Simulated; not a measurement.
# Quasiparticle gap of GeH/GeH (chair bilayer), part 2 of 2

How far does one-shot GW move the PBEsol gap of GeH/GeH (chair bilayer)?

PBEsol, then G0W0 on it, plane waves, PAW. Known limits of the many-body steps: not at the basis limit; coarse mesh for a sheet; no spin-orbit coupling.

So far. Step 2 (Bands along the symmetry lines): The gap is direct, at Γ. Step 3 (G0W0 on the 6×6×1 mesh): The gap on the mesh goes from 1.10 eV to 2.09 eV, a correction of +0.99 eV. Between the two edge states, bare exchange in place of the xc potential would open the gap by 5.16 eV, and correlation takes back 4.17 eV.

### 3. G0W0 on the 6×6×1 mesh (continued)

Level of this step: G0W0 on PBEsol, plane waves, PAW; PAW set soft_1.

How the two edges are built up, in eV (the quasiparticle level is the starting level plus Σx plus Σc less Vxc):

| run | edge | start | Σx | Σc | Vxc | Z | QP |
| --- | --- | --- | --- | --- | --- | --- | --- |
| G0W0 | valence top | -4.82 | -15.51 | 1.05 | -14.21 | 0.72 | -5.07 |
| G0W0 | conduction bottom | -3.72 | -10.88 | -3.12 | -14.74 | 0.73 | -2.98 |

### 4. Spin-orbit coupling

Spin-orbit coupling can split or shift the edges; a non-collinear run measures by how much.

This step: DFT, PBEsol with spin-orbit coupling, plane waves, PAW; PAW set soft_1.

Input file input.yaml:

```yaml
crystal:
  lattice:
    - [3.998435107, 0.0, 0.0]
    - [-1.9992175535, 3.462746378, 0.0]
    - [0.0, 0.0, 40.0]
  atoms:
    - { symbol: Ge, position: [0.3333333333, 0.6666666667, 0.4520411675] }
    - { symbol: Ge, position: [0.6666666667, 0.3333333333, 0.4337475179] }
    - { symbol: H, position: [0.3333333333, 0.6666666667, 0.4906471677] }
    - { symbol: H, position: [0.6666666667, 0.3333333333, 0.3950850362] }
    - { symbol: Ge, position: [0.3333333333, 0.6666666667, 0.5662524821] }
    - { symbol: Ge, position: [0.6666666667, 0.3333333333, 0.5479588325] }
    - { symbol: H, position: [0.3333333333, 0.6666666667, 0.6049149638] }
    - { symbol: H, position: [0.6666666667, 0.3333333333, 0.5093528323] }
  periodic: [true, true, false]
kpoints:
  mp_grid: { grid: [6, 6, 1] }
  band_path:
    path: [[0.0, 0.0, 0.0], [0.5, 0.0, 0.0], [0.3333333333, 0.3333333333, 0.0]]
    npoints: 1
hamiltonian:
  xc: pbesol
  pseudopotentials: { kind: paw_fr, paw: { folder: soft_1 }, xc_functional: pbe }
scf:
  occupations: { method: fermi_dirac, width: 0.02 }
  n_extra_bands: 12
magnetization:
  noncollinear: true
  spin_orbit: true
output:
  eigenvalues: true
```

Launch:

```
dft run input.yaml --threads 4 --pin off --max-ram 17510MiB --backend cpu --events-out ev --progress --plain --runs-dir out
```

Numbers of over 12 decimals in the logs are rounded to 6 here.

What it wrote:

```text
[...]
non-collinear run that drives no moment, with spin-orbit: no starting moment large enough to seed its density (crystal.atoms[].spin), no starting occupations that ask for one, no magnetisation constraint and no magnetic field, so the semilocal B_xc is pinned to zero
Crystal: 8 atoms, lattice volume = 553.823 Å³
Basis set: ecut = 420 eV, 10909 PW (Γ)
Bands: 72, of which v1, the nominal top of the filled ones, is band 60 counted from 1 (59 counted from 0)
Symmetry: 12 space group operations + 12 with time reversal
[...]
k-points: 7 of 36
Projection manifold: j_resolved (fully-relativistic pseudo-atomic orbitals)
[...]
SCF iter   1: F=—  HF=-17076.877510 eV  |F-HF|=—  |Δ(HF+E_count)|=         —  Δρ=2.63e-2  dr2=3.19e0  dr2_m=0.00e0 (ungated)  ethr=3.10e-3  |M|=0.00e0 ∫|m|=0.00e0 μB  |m|>n=0.0e0 m-floor=0.0e0 τ_xc=0.0e0  β_m=0.30  ⟨swp⟩=10.1  Hψ=1435  notcnv=0
[...]
spin=Noncollinear: Resta preconditioning applied to the charge; magnetization (m_x, m_y, m_z) channels mix plain (no charge-response kernel on spin).
SCF iter   2: F=—  HF=-17076.351498 eV  |F-HF|=—  |Δ(HF+E_count)|=   5.26e-1  Δρ=1.76e-2  dr2=1.46e0  dr2_m=0.00e0 (ungated)  ethr=3.10e-3  |M|=0.00e0 ∫|m|=0.00e0 μB  |m|>n=0.0e0 m-floor=0.0e0 τ_xc=0.0e0  β_m=0.61  ⟨swp⟩=1.9  Hψ=307  notcnv=0  defer=40
[...]
SCF iter   9: F=-17075.957750 eV  HF=-17075.957749 eV  |F-HF|=2.66e-8  |Δ(HF+E_count)|=   9.96e-8  Δρ=1.27e-6  dr2=9.65e-9  dr2_m=0.00e0 (ungated)  ethr=1.67e-10  |M|=0.00e0 ∫|m|=0.00e0 μB  |m|>n=0.0e0 m-floor=0.0e0 τ_xc=0.0e0  ⟨swp⟩=19.3  Hψ=1380  notcnv=0
SCF 1 converged in 9 iterations: F = -17075.957750 eV  dr2 = 9.65e-9
[...]
SCF converged after 9 iterations
Magnetization: |M| = 0.0000 μB,  M = (+0.0000, +0.0000, +0.0000) μB
Absolute magnetization: 0.0000 μB (∫|m|)
  site 0: m = (+0.0000, +0.0000, +0.0000) μB, |m| = 0.0000 μB  (R = 0.64 Å)
  site 1: m = (+0.0000, +0.0000, +0.0000) μB, |m| = 0.0000 μB  (R = 0.64 Å)
  site 2: m = (+0.0000, +0.0000, +0.0000) μB, |m| = 0.0000 μB  (R = 0.64 Å)
  site 3: m = (+0.0000, +0.0000, +0.0000) μB, |m| = 0.0000 μB  (R = 0.64 Å)
  site 4: m = (+0.0000, +0.0000, +0.0000) μB, |m| = 0.0000 μB  (R = 0.64 Å)
  site 5: m = (+0.0000, +0.0000, +0.0000) μB, |m| = 0.0000 μB  (R = 0.64 Å)
  site 6: m = (+0.0000, +0.0000, +0.0000) μB, |m| = 0.0000 μB  (R = 0.64 Å)
  site 7: m = (+0.0000, +0.0000, +0.0000) μB, |m| = 0.0000 μB  (R = 0.64 Å)
Free energy (F): -17075.957750 eV
[...]
Internal energy: -17075.957750 eV  (E = F + TS)
E sigma→0 (E₀):  -17075.957750 eV
Fermi energy:    -4.220636 eV
[...]
--- Band table (eV; the first three rows and the last of 7) ---
  k-point 0: bands = [... 56 lower, -4.8170, -4.8170, -4.7247, -4.7247, -3.7168, -3.7168, -3.4420, -3.4420, ... 8 higher]
  k-point 1: bands = [... 56 lower, -5.4618, -5.4618, -5.3630, -5.3630, -2.4464, -2.4464, -2.2618, -2.2618, ... 8 higher]
  k-point 2: bands = [... 56 lower, -6.2155, -6.2155, -6.1111, -6.1111, -2.9592, -2.9592, -2.6117, -2.6117, ... 8 higher]
  k-point 6: bands = [... 56 lower, -7.5838, -7.5838, -7.5561, -7.5561, -1.3524, -1.3524, -0.9272, -0.9272, ... 8 higher]
  ° read free of the cell's end (the report's vacuum.weakly_bound_levels)
```

The job ended after 29 s (4 threads of Arm Neoverse V1, shared host; peak memory 2.4 GiB).

This step gave:

| Item | Value |
| --- | --- |
| gap | 1.008 eV |
| valence top at | Γ |
| conduction bottom at | Γ |
| least direct gap | 1.008 eV |
| cell height | 40.00 Å |
| thickness between outer atoms | 8.393 Å |
| ionisation potential (top face) | 4.725 eV |
| electron affinity (top face) | 3.717 eV |

The gap stands −0.10 eV against PBEsol.

With spin-orbit coupling the PBEsol gap goes from 1.104 eV to 1.008 eV, a change of −0.096 eV, read at the same corners and edge points and on the mesh. Added to the G0W0 gap, 2.094 eV, it gives 1.998 eV.

### 5. Summary of results

```yaml
pbesol_gap: 1.10 eV, direct
g0w0_gap_on_the_mesh: 2.09 eV, from k = Γ to k = Γ
with_the_spin_orbit_change: 2.00 eV
gw_settings: 6×6×1 mesh, 512 empty bands, screening to 55 eV, PAW set soft_1 files
known_limits: not at the basis limit; coarse mesh for a sheet
```

In words: G0W0 changes the gap by +0.99 eV, from 1.10 eV to 2.09 eV on the mesh: the valence edge shifts by −0.25 eV and the conduction edge by +0.74 eV on the run's own scale; in a sheet such absolute shifts are far from their band limit. Z is 0.72 and 0.73 at the edges, as usual for well-defined quasiparticles. The GW step took 5.3 min, about 42 times the 7.6 s of the PBEsol step. Bands and cutoff are finite, so the gap is not at the basis limit. The miss can reach some tenths of an eV and take either sign; the mesh is an error of its own. The mesh in the plane is coarse for a sheet; gap and any exciton binding can still move on denser ones.

[Paths, hosts, dates, memory and timing lines, banners, echoed tables and standing remarks are left out of the program output.]

[Logs are printed without paths, hosts, clocks, repeated set-up lines and the standing remarks that a program may print on its own settings, such as how far it seeks lower states.]

[Runs of the session that timed out or met a known fault of the program may be left out.]

[Cells called generated may have been cut or substituted from an entry of the Crystallography Open Database or the Materials Project.]

[Hosts, paths, dates, database ids (printed as entryN), source tags and the programs' standing remarks are cut or masked in the printed files.]
